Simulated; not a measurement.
# Simulated STM of Cr(110)-(rectangular two-atom cell)-Sn surface alloy, part 2 of 2

What would an STM show on Cr(110)-(rectangular two-atom cell)-Sn surface alloy at several biases?

Plane-wave DFT, PBE-D3(BJ), built-in PAW (the session's first sound run).

So far, work function, upper face (eV): step 2 (relaxing the slab) 4.06.

## (3) Images and spectra (continued)

Band density in the ca plane at fractional y = 0.000, with atoms of Cr and Sn within 0.2 Å of it.

Ten steps, logarithmic in the rise over the least value, from '0' (0.00 Å⁻³) to '9' (0.19 Å⁻³), each cell a mean:
```
12357986310111367632111100000000000000000000
12344543111111234421112100000000000000000000
11233221112221112221011111100000000000000000
11222221124531112321011111110000000000000000
11222211247752123331001111210000000000000000
11222211247862123432001221210000000000000000
11222211235641113321001111110000000000000000
11233221123321112221011111100000000000000000
12333332111111123321012110000000000000000000
12356775200111256521112100000000000000000000
12468997310112467632111100000000000000000000
```
Columns run along c (16.0 Å, from fractional 0.29 to 0.97 of the cell), rows up along a (4.1 Å). Atoms in or near the plane, at fractional coordinates: Cr at (0.36, 0.00), Cr at (0.45, 0.50), Cr at (0.53, 0.00), Sn at (0.65, 0.50).

Band density in the ca plane at fractional y = 0.000, with atoms of Cr and Sn within 0.2 Å of it.

Ten steps, logarithmic in the rise over the least value, from '0' (0.00 × 1e-1 Å⁻³) to '9' (9.09 × 1e-1 Å⁻³), each cell a mean:
```
11347985211122356532221100000000000000000000
11234542111111134321111110000000000000000000
11233321112221112211111111100000000000000000
11233322124431112221000111110000000000000000
11223222246752112221001111210000000000000000
11223222257753112321001211210000000000000000
11233322235642112221000111210000000000000000
11233321112321112221011111110000000000000000
11234431111111123321111111100000000000000000
11346764211121245422121100000000000000000000
11358996311122367632222100000000000000000000
```
Columns run along c (16.0 Å, from fractional 0.29 to 0.97 of the cell), rows up along a (4.1 Å). Atoms in or near the plane, at fractional coordinates: Cr at (0.36, 0.00), Cr at (0.45, 0.50), Cr at (0.53, 0.00), Sn at (0.65, 0.50).

Band density in the ca plane at fractional y = 0.000, with atoms of Cr and Sn within 0.2 Å of it.

Ten steps, logarithmic in the rise over the least value, from '0' (0.0 Å⁻³) to '9' (1.9 Å⁻³), each cell a mean:
```
11247985211112257532211100000000000000000000
11234542111111124321111111000000000000000000
11233321112221112211111111100000000000000000
11233321124522112211001111110000000000000000
11233222247753212221001111110000000000000000
11233222357863212221001211210000000000000000
11233322235642112211000111110000000000000000
11233321113321112211111111100000000000000000
11234432111211123221111111100000000000000000
11246764211111245422211110000000000000000000
11258995311122367632221100000000000000000000
```
Columns run along c (16.0 Å, from fractional 0.29 to 0.97 of the cell), rows up along a (4.1 Å). Atoms in or near the plane, at fractional coordinates: Cr at (0.36, 0.00), Cr at (0.45, 0.50), Cr at (0.53, 0.00), Sn at (0.65, 0.50).

By hand: a state at energy E under a flat barrier decays with κ = 0.512 √(barrier in eV) Å⁻¹. For the window at +0.1 V the mean barrier is 4.06 − (+0.05) = 4.01 eV, so κ = 1.03 Å⁻¹ for states at the zone centre; the fit gives 1.18 Å⁻¹. It is larger, as for states with momentum along the surface, which decay faster.

Over the biases and setpoints the corrugation runs from 0.054 to 0.40 Å.

## (4) Varying the input

A run with a changed input: it repeats the earlier run that gave the images with kpoints.mp_grid.grid from [16, 20, 1] to [4, 5, 1]; its output block differs too.

Contents of input.yaml:

```yaml
crystal:
  lattice:
    - [4.0729350596, 0.0, 0.0]
    - [0.0, 2.88, 0.0]
    - [0.0, 0.0, 23.4094025895]
  atoms:
    - { symbol: Cr, position: [0.0, 0.0, 0.3631019616] }
    - { symbol: Cr, position: [0.5, 0.5, 0.3631019616] }
    - { symbol: Cr, position: [0.0, 0.5, 0.4500955327] }
    - { symbol: Cr, position: [0.5, 0.0, 0.4500955327] }
    - { symbol: Cr, position: [0.0, 0.0, 0.5342873079] }
    - { symbol: Cr, position: [0.5, 0.5, 0.5338846343] }
    - { symbol: Cr, position: [0.0, 0.5, 0.6108657492] }
    - { symbol: Sn, position: [0.5, 0.0, 0.6453897638] }
kpoints:
  mp_grid: { grid: [4, 5, 1] }
hamiltonian:
  xc: pbe
  dispersion: d3bj
scf:
  occupations: { method: fermi_dirac, width: 0.05 }
  convergence: { dr2_threshold: 1.0e-09 }
  n_extra_bands: 18
efield:
  axis: 3
  dipole_correction: true
  ramp_position: 0.97
  ramp_width: 0.06
output:
  band_densities: [{ e_range: [-0.5, 0] }, { e_range: [0, 0.5] }]
  write_potential: true
  write_density: true
  volumetric_format: npy
```

Launch:

```bash
> dft run input.yaml --threads 2 --pin off --max-ram 3072MiB --backend cpu --events-out ev --progress --plain --runs-dir out
```

Elapsed: 3.6 s, on 2 threads of AMD EPYC 9R45, shared host; peak memory 0.69 GiB.

| quantity | this run | earlier run | difference |
| --- | --- | --- | --- |
| work function, upper face (eV) | 4.021 | 4.062 | -0.041 |
| work function, lower face (eV) | 4.821 | 4.919 | -0.098 |
| dipole along the normal (e·Å) | 0.05187 | 0.05557 | -0.0037 |
| decay constant at -0.5 V (Å⁻¹) | 1.153 | 1.176 | -0.023 |
| corrugation at -0.5 V, setpoint from 3 Å (Å) | 0.2888 | 0.2447 | 0.044 |
| decay constant at +0.5 V (Å⁻¹) | 1.183 | 1.167 | 0.016 |
| corrugation at +0.5 V, setpoint from 3 Å (Å) | 0.1907 | 0.2646 | -0.074 |

What moves beyond 0.01 in its unit (for the dipole 0.5 % and 5e-5 e·Å, for corrugations under 0.1 Å a tenth of their size): dipole along the normal (-0.00371 e·Å), work function, lower face (-0.0979 eV), corrugation at +0.5 V, setpoint from 3 Å (-0.0739 Å), corrugation at -0.5 V, setpoint from 3 Å (+0.0441 Å) and work function, upper face (-0.0407 eV), among others.

The change shows in the results, which are not taken further.

## (5) Varying the input

Another changed input: it repeats the earlier run that gave the images with kpoints.mp_grid.grid from [16, 20, 1] to [20, 25, 1] and scf.convergence.dr2_threshold from 1e-09 to 1e-06; its output block differs too.

input.yaml, as its differences from that of step 4:

```diff
@@ -15,3 +15,3 @@
 kpoints:
-  mp_grid: { grid: [4, 5, 1] }
+  mp_grid: { grid: [20, 25, 1] }
 hamiltonian:
@@ -21,3 +21,3 @@
   occupations: { method: fermi_dirac, width: 0.05 }
-  convergence: { dr2_threshold: 1.0e-09 }
+  convergence: { dr2_threshold: 1.0e-06 }
   n_extra_bands: 18
```

Wall time 58 s (2 threads); peak memory 2.8 GiB.

This step gave:

| Quantity | Value |
| --- | --- |
| energy at zero smearing | -29667.1012 eV |
| work function, upper face | 4.060 eV |
| work function, lower face | 4.918 eV |
| dipole along the normal | 0.05559 e·Å |
| decay constant at -0.5 V | 1.173 Å⁻¹ |
| step between the vacuum levels | -0.8576 eV |

Tip height over the top atom over a1 and a2. Constant current at the density 1.394e-04 e/Å^3, sample bias -0.5 V.

Ten even steps from '_' (2.88 Å) to '@' (3.12 Å):
```
______..::--==++**####%%@@@@@@@@@@@@@@%%####**++==--::..____
______..::--==++****##%%%%@@@@@@@@@@%%%%##****++==--::..____
____....::--====++**##%%%%%%@@@@@@%%%%%%##**++====--::....__
__......::----==++****####%%%%%%%%%%####****++==----::......
......::::----==++++****##############****++++==----::::....
....::::::----====++++******######******++++====----::::::..
::::::::::----====++++++**************++++++====----::::::::
::::::::::----======++++++++++++++++++++++======----::::::::
::::::::--------========++++++++++++++========--------::::::
::::::::--------========++++++++++++++========--------::::::
::::::::--------========++++++++++++++========--------::::::
::::::::::----======++++++++++++++++++++++======----::::::::
::::::::::----====++++++**************++++++====----::::::::
....::::::----====++++******######******++++====----::::::..
......::::----==++++****##############****++++==----::::....
__......::----==++****####%%%%%%%%%%####****++==----::......
____....::--====++**##%%%%%%@@@@@@%%%%%%##**++====--::....__
______..::--==++****##%%%%@@@@@@@@@@%%%%##****++==--::..____
______..::--==++**####%%@@@@@@@@@@@@@@%%####**++==--::..____
______..::--==++**####%%@@@@@@@@@@@@@@%%####**++==--::..____
```
Columns: a1 from 0 to 0.967; rows upwards: a2 from 0 to 0.95.

Tip height over the top atom over a1 and a2. Constant current at the density 1.433e-04 e/Å^3, sample bias +0.5 V.

Ten even steps from '0' (2.82 Å) to '9' (3.09 Å):
```
000122456678999999987665422100
001123456778999999987765432110
111223456788999999988765432211
222234556788999999988765543222
223344566788999999988766544332
333445567788999999988776554433
444455667889999999998876655444
444556677889999999998877665544
555556677889999999998877665555
555556677889999999998877665555
555556677889999999998877665555
444556677889999999998877665544
444455667889999999998876655444
333445567788999999988776554433
223344566788999999988766544332
222234556788999999988765543222
111223456788999999988765432211
001123456778999999987765432110
000122456678999999987665422100
000112345678999999987654321100
```
Columns: a1 from 0 to 0.967; rows upwards: a2 from 0 to 0.95.

| quantity | this run | earlier run | difference |
| --- | --- | --- | --- |
| work function, upper face (eV) | 4.060 | 4.062 | -0.0017 |
| work function, lower face (eV) | 4.918 | 4.919 | -0.0014 |
| dipole along the normal (e·Å) | 0.05559 | 0.05557 | 1.9e-5 |
| decay constant at -0.5 V (Å⁻¹) | 1.173 | 1.176 | -0.0025 |
| corrugation at -0.5 V, setpoint from 3 Å (Å) | 0.2372 | 0.2447 | -0.0076 |
| decay constant at +0.5 V (Å⁻¹) | 1.167 | 1.167 | -7.0e-4 |
| corrugation at +0.5 V, setpoint from 3 Å (Å) | 0.2635 | 0.2646 | -0.0011 |

Nothing in the table moves by 0.01 in its unit (for the dipole 0.5 % and 5e-5 e·Å). The run took 9 SCF cycles against 13.

## (6) Results

```
work function                                                         : 4.06 eV
filled states, sample bias -0.1 V, setpoint the mean density at 3 Å   : corrugation 0.29 Å, highest over Sn
filled states, sample bias -0.1 V, setpoint the mean density at 4.5 Å : corrugation 0.091 Å, highest 1.4 Å off the nearest upper atom (Sn)
filled states, sample bias -0.5 V, setpoint the mean density at 3 Å   : corrugation 0.24 Å, highest over Sn
filled states, sample bias -0.5 V, setpoint the mean density at 4.5 Å : corrugation 0.054 Å, highest over Sn
filled states, sample bias -1 V, setpoint the mean density at 3 Å     : corrugation 0.24 Å, highest over Sn
filled states, sample bias -1 V, setpoint the mean density at 4.5 Å   : corrugation 0.055 Å, highest over Sn
empty states, sample bias +0.1 V, setpoint the mean density at 3 Å    : corrugation 0.25 Å, highest over Sn
empty states, sample bias +0.1 V, setpoint the mean density at 4.5 Å  : corrugation 0.094 Å, highest 0.9 Å off the nearest upper atom (Sn)
empty states, sample bias +0.5 V, setpoint the mean density at 3 Å    : corrugation 0.26 Å, highest 1.4 Å off the nearest upper atom (Sn)
empty states, sample bias +0.5 V, setpoint the mean density at 4.5 Å  : corrugation 0.14 Å, highest 1.4 Å off the nearest upper atom (Sn)
empty states, sample bias +1 V, setpoint the mean density at 3 Å      : corrugation 0.40 Å, highest over Sn
empty states, sample bias +1 V, setpoint the mean density at 4.5 Å    : corrugation 0.22 Å, highest over Sn
```

**Reading.** The bright spots lie over Sn or, by bias and height, over a site between the upper atoms in the filled states and over Sn or, by bias and height, over a point to the side of Sn or, by bias and height, over a site between the upper atoms in the empty states, with corrugations from 0.054 to 0.40 Å. Between 3 and 5 Å the density falls as exp(−2κz) with κ from 1.15 to 1.20 Å⁻¹, so the current drops by a factor of 10.0 to 11 per ångström. Windows of 0.1 eV or less hold few states of the mesh, so their images are sensitive to sampling. The Tersoff-Hamann model takes an s-wave tip and leaves out forces between tip and sample. The in-plane cell was held at the value typed in, not relaxed. The main runs have no spin polarisation; a magnetic state could lie lower and would change these results. Spin-orbit coupling is left out, which matters for the bands of elements this heavy.

[Logs are printed without paths, hosts, clocks, repeated set-up lines and the standing remarks that a program may print on its own settings, such as how far it seeks lower states.]

[Hosts, paths, dates, database ids (printed as entryN), source tags and the programs' standing remarks are cut or masked in the printed files.]
